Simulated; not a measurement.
# Y on Al(100): change of the work function, part 2 of 2

Aim: the work function of Al(100) at several coverages of Y (hollow site), and the dipole that each adsorbate carries.

Plane-wave DFT, PBE, built-in PAW (the session's first sound run).

So far, work function, upper face (eV): step 2 (the clean slab) 4.32; step 3 (37 atoms, coverage 0.111 ML, cell 3x3) 2.70; step 4 (17 atoms, coverage 0.25 ML, cell 2x2) 2.59; step 5 (18 atoms, coverage 0.5 ML, cell 2x2) 3.23.

## (6) Work function against coverage

This step: plane-wave DFT, PBE, built-in PAW; work function against coverage.

The runs are now put side by side.

Numbers from this step:

```
work function of the clean face     : 4.315 eV
largest change of the work function : -1.722 eV
```

Table of work function of the covered face by coverage:

```tsv
coverage (adsorbates/nm²)	work function of the covered face (eV)
0.00	4.32
1.35	2.70
3.05	2.59
6.10	3.23
```

The dipole per adsorbate comes from the change of the cell's dipole. Coverage, by row:

```tsv
coverage (1/nm²)	coverage (ML)	work function (eV)	change (eV)	dipole per adsorbate, positive end outwards (debye)	mean height of the added atoms over the highest substrate atom (Å)
1.355	0.1111	2.699	-1.616	3.132	1.993
3.048	0.25	2.593	-1.722	1.446	2.116
6.097	0.5	3.233	-1.082	0.463	2.286
```

## (7) The 0.25 ML cell at another level of theory, cutoff 979.61 eV, functional PBE

This step: plane-wave DFT, PBE, norm-conserving.

System of this step: YAl16 (Y/Al(100)). The cell holds 17 atoms: 16 Al and 1 Y. Its edges and angles: a = 5.728 Å, b = 5.728 Å, c = 26.768 Å, α = 90.0°, β = 90.0°, γ = 90.0°. Vacuum lies along c.

The geometry is kept and the functional is PBE; other changes against the main runs: norm-conserving files and cutoff 420 → 979.61.

The input, input.yaml:

```yaml
crystal:
  lattice:
    - [5.7275649276, 0.0, 0.0]
    - [0.0, 5.7275649276, 0.0]
    - [0.0, 0.0, 26.7678114554]
  atoms:
    - { symbol: Al, position: [0.25, 0.25, 0.3362247233] }
    - { symbol: Al, position: [0.0, 0.0, 0.411875286] }
    - { symbol: Al, position: [0.25, 0.25, 0.4922838762] }
    - { symbol: Al, position: [-0.0042532022, -0.0042532022, 0.5681977226] }
    - { symbol: Al, position: [0.25, 0.75, 0.3362247233] }
    - { symbol: Al, position: [0.0, 0.5, 0.411875286] }
    - { symbol: Al, position: [0.25, 0.75, 0.4906505598] }
    - { symbol: Al, position: [-0.0042532022, 0.5042532022, 0.5681977226] }
    - { symbol: Al, position: [0.75, 0.25, 0.3362247233] }
    - { symbol: Al, position: [0.5, 0.0, 0.411875286] }
    - { symbol: Al, position: [0.75, 0.25, 0.4906505598] }
    - { symbol: Al, position: [0.5042532022, -0.0042532022, 0.5681977226] }
    - { symbol: Al, position: [0.75, 0.75, 0.3362247233] }
    - { symbol: Al, position: [0.5, 0.5, 0.411875286] }
    - { symbol: Al, position: [0.75, 0.75, 0.4916477316] }
    - { symbol: Al, position: [0.5042532022, 0.5042532022, 0.5681977226] }
    - { symbol: "Y", position: [0.25, 0.25, 0.6472558543] }
kpoints:
  mp_grid: { grid: [5, 5, 1] }
hamiltonian:
  xc: pbe
  pseudopotentials: { kind: nc }
scf:
  occupations: { method: fermi_dirac, width: 0.1 }
  convergence: { dr2_threshold: 1.0e-08 }
efield:
  axis: 3
  dipole_correction: true
  ramp_position: 0.97
  ramp_width: 0.06
output:
  write_potential: true
  write_density: true
  volumetric_format: npy
```

Run with:

```
> dft run input.yaml --threads 4 --pin off --max-ram 6144MiB --backend cpu --events-out ev --progress --plain --runs-dir out
```

Wall time 83 s (4 threads of AMD EPYC 7R43, shared host); peak memory 3.4 GiB.

This step gave:

| Item | Value |
| --- | --- |
| energy at zero smearing | -3782.0559 eV |
| work function, upper face | 2.593 eV |
| work function, lower face | 4.273 eV |
| dipole along the normal | 0.3046 e·Å |
| step between the vacuum levels | -1.680 eV |

The work function comes to 2.59 eV, -0.00 eV from the first level.

## (8) The 0.25 ML cell at another level of theory, cutoff 420 eV, functional PBEsol

This step: plane-wave DFT, PBEsol, built-in PAW.

The geometry is kept and the functional is PBEsol.

input.yaml: that of step 7 with these lines changed.

```diff
@@ -26,4 +26,3 @@
 hamiltonian:
-  xc: pbe
-  pseudopotentials: { kind: nc }
+  xc: pbesol
 scf:
```

It took 15 s on 4 threads; peak memory 1.3 GiB; 54 s of CPU time.

Numbers from this step:

- energy at zero smearing: -12182.6682 eV
- work function, upper face: 2.625 eV
- work function, lower face: 4.321 eV
- dipole along the normal: 0.3074 e·Å
- step between the vacuum levels: -1.696 eV

The work function comes to 2.63 eV, +0.03 eV from the first level.

## (9) The 0.25 ML cell at another level of theory, cutoff 900 eV, functional PBE

This step: plane-wave DFT, PBE, JTH PAW.

The geometry is kept and the functional is PBE; other changes against the main runs: JTH PAW files and cutoff 420 → 900.

input.yaml: that of step 8 with these lines changed.

```diff
@@ -26,3 +26,4 @@
 hamiltonian:
-  xc: pbesol
+  xc: pbe
+  pseudopotentials: { kind: paw, source: jth }
 scf:
```

The job ended after 75 s (4 threads; peak memory 3.7 GiB).

The work function comes to 2.60 eV, +0.00 eV from the first level.

## (10) The 0.25 ML cell at another level of theory, cutoff 420 eV, functional RPBE

This step: plane-wave DFT, RPBE, built-in PAW.

The geometry is kept and the functional is RPBE.

input.yaml: that of step 9 with these lines changed.

```diff
@@ -26,4 +26,3 @@
 hamiltonian:
-  xc: pbe
-  pseudopotentials: { kind: paw, source: jth }
+  xc: rpbe
 scf:
```

It took 15 s on 4 threads; peak memory 1.3 GiB.

The work function comes to 2.47 eV, -0.13 eV from the first level.

## (11) The series together

Times are for 4 threads of AMD EPYC 7R43, shared host. The series side by side:

```tsv
no.	functional	work function, upper face (eV)	dipole along the normal (e·Å)	time	memory (GiB)
1	pbe	2.593	0.3046	83 s	3.4
2	pbesol	2.625	0.3074	15 s	1.3
3	pbe	2.596	0.3040	75 s	3.7
4	rpbe	2.466	0.3145	15 s	1.3
```

## (12) A changed input

This step: plane-wave DFT, PBE, built-in PAW.

System of this step: YAl8 (Y/Al(100)). The cell holds 18 atoms: 16 Al and 2 Y. Cell: a = 5.728 Å, b = 5.728 Å, c = 26.768 Å, α = 90.0°, β = 90.0°, γ = 90.0°. Vacuum lies along c.

An input spoilt on purpose, to show how the run answers: it repeats the earlier run at 0.5 ML with efield.amplitude to 1.5, and scf.max_iter set to 75.

The input, input.yaml:

```yaml
crystal:
  lattice:
    - [5.7275649276, 0.0, 0.0]
    - [0.0, 5.7275649276, 0.0]
    - [0.0, 0.0, 26.7678114554]
  atoms:
    - { symbol: Al, position: [0.25, 0.25, 0.3362247233] }
    - { symbol: Al, position: [0.0, 0.0, 0.411875286] }
    - { symbol: Al, position: [0.25, 0.25, 0.4905099232] }
    - { symbol: Al, position: [0.0, 0.0, 0.5680704416] }
    - { symbol: Al, position: [0.25, 0.75, 0.3362247233] }
    - { symbol: Al, position: [0.0, 0.5, 0.411875286] }
    - { symbol: Al, position: [0.25, 0.75, 0.4905099232] }
    - { symbol: Al, position: [0.0, 0.5, 0.5680704416] }
    - { symbol: Al, position: [0.75, 0.25, 0.3362247233] }
    - { symbol: Al, position: [0.5, 0.0, 0.411875286] }
    - { symbol: Al, position: [0.75, 0.25, 0.4905099232] }
    - { symbol: Al, position: [0.5, 0.0, 0.5680704416] }
    - { symbol: Al, position: [0.75, 0.75, 0.3362247233] }
    - { symbol: Al, position: [0.5, 0.5, 0.411875286] }
    - { symbol: Al, position: [0.75, 0.75, 0.4905099232] }
    - { symbol: Al, position: [0.5, 0.5, 0.5680704416] }
    - { symbol: "Y", position: [0.25, 0.25, 0.6637752767] }
    - { symbol: "Y", position: [0.75, 0.75, 0.6637752767] }
kpoints:
  mp_grid: { grid: [5, 5, 1] }
hamiltonian:
  xc: pbe
scf:
  occupations: { method: fermi_dirac, width: 0.1 }
  convergence: { dr2_threshold: 1.0e-08 }
  max_iter: 75
efield:
  axis: 3
  dipole_correction: true
  ramp_position: 0.97
  ramp_width: 0.06
  amplitude: 1.5
relax:
  f_tol: 0.02
  max_steps: 60
  constraints: [{ sites: [0, 1, 4, 5, 8, 9, 12, 13] }]
output:
  bader: true
  dos: { projected: true, e_range: [-8, 4] }
  write_potential: true
  write_density: true
  volumetric_format: npy
```

Run time: 1.8 min. Hardware: 4 threads; peak memory 1.4 GiB.

```tsv
quantity	this run	earlier run	difference
dipole along the normal (e·Å)	3.650	0.1958	3.5
```

The applied field differs between the two, so the dipoles differ in any case.

In so strong a field the program warns of density in the ramp of the sawtooth; these numbers are not the system's.

## (13) The same run with other settings: efield.amplitude = 0.05

System of this step: Al(100). The cell holds 4 atoms: 4 Al. Cell: a = 2.864 Å, b = 2.864 Å, c = 24.075 Å, α = 90.0°, β = 90.0°, γ = 90.0°. Vacuum lies along c.

Another changed input: it repeats the earlier run at 0 ML with efield.amplitude to 0.05.

The input, input.yaml:

```yaml
crystal:
  lattice:
    - [2.8637824638, 0.0, 0.0]
    - [0.0, 2.8637824638, 0.0]
    - [0.0, 0.0, 24.075]
  atoms:
    - { symbol: Al, position: [0.5, 0.5, 0.3738317757] }
    - { symbol: Al, position: [0.0, 0.0, 0.4579439252] }
    - { symbol: Al, position: [0.5, 0.5, 0.5420560748] }
    - { symbol: Al, position: [0.0, 0.0, 0.6261682243] }
kpoints:
  mp_grid: { grid: [10, 10, 1] }
hamiltonian:
  xc: pbe
scf:
  occupations: { method: fermi_dirac, width: 0.1 }
  convergence: { dr2_threshold: 1.0e-08 }
efield:
  axis: 3
  dipole_correction: true
  ramp_position: 0.97
  ramp_width: 0.06
  amplitude: 0.05
relax:
  f_tol: 0.02
  max_steps: 60
  constraints: [{ sites: [0, 1] }]
output:
  write_potential: true
  write_density: true
  volumetric_format: npy
```

Run time: 6.1 s. Hardware: 4 threads; peak memory 0.39 GiB; 20 s of CPU time.

The steps of the relaxation:

```tsv
step	energy less that of the first step (eV)	largest force component (eV/Å)
1	0.0000	0.1727
2	-0.0145	0.0618
3	-0.0170	0.0150
```

Forces are held to the 8 operations that the run works with; a distortion that breaks them can't arise in this run.

The atoms that moved most (Å):

```tsv
atom	dx	dy	dz	length
Al4	0.000	0.000	0.131	0.131
Al3	0.000	0.000	0.080	0.080
```

Final coordinates:

```cif
data_structure
_symmetry_space_group_name_H-M 'P 1'
_symmetry_Int_Tables_number 1
_cell_length_a 2.8638
_cell_length_b 2.8638
_cell_length_c 24.0750
_cell_angle_alpha 90.000
_cell_angle_beta 90.000
_cell_angle_gamma 90.000
_cell_volume 197.45
loop_
_atom_site_label
_atom_site_type_symbol
_atom_site_fract_x
_atom_site_fract_y
_atom_site_fract_z
_atom_site_occupancy
Al1 Al 0.50000 0.50000 0.37383 1
Al2 Al 0.00000 0.00000 0.45794 1
Al3 Al 0.50000 0.50000 0.54538 1
Al4 Al 0.00000 0.00000 0.63162 1
```

Numbers from this step:

```
energy at zero smearing : -2149.0069 eV
dipole along the normal : 0.02232 e·Å
```

```tsv
quantity	this run	earlier run	difference
dipole along the normal (e·Å)	0.02232	7.08e-4	0.022
```

The applied field differs between the two, so the dipoles differ in any case.

## (14) Results

* work function of the clean face: 4.32 eV
* work function at 0.11 ML: 2.70 eV
* work function at 0.25 ML: 2.59 eV
* work function at 0.5 ML: 3.23 eV
* dipole per adsorbate at 0.11 ML, positive end outwards: 3.13 D

Y lowers the work function of Al(100) at the lowest coverage, by 1.62 eV: the adsorbate layer has its positive end outwards. The dipole per adsorbate falls from 3.13 to 0.46 D as the layer fills. Neighbouring dipoles depolarise each other, and heights and bonding change with coverage too. The work function passes a minimum near 0.25 ML among the coverages run and rises again. The slab has 4 layers, at the tabulated experimental lattice constant, one starting site was run, and quantum-size effects of a slab this thin can reach one or two tenths of an eV. The main runs have no spin polarisation; a magnetic state could lie lower and would change these results.

[Logs are printed without paths, hosts, clocks, repeated set-up lines and the standing remarks that a program may print on its own settings, such as how far it seeks lower states.]

[Hosts, paths, dates, database ids (printed as entryN), source tags and the programs' standing remarks are cut or masked in the printed files.]

[Maps of the electrostatic potential energy from the program leave out the sawtooth potential of an applied field or a dipole correction, so their vacuum need not be flat; planar profiles and work functions include it.]
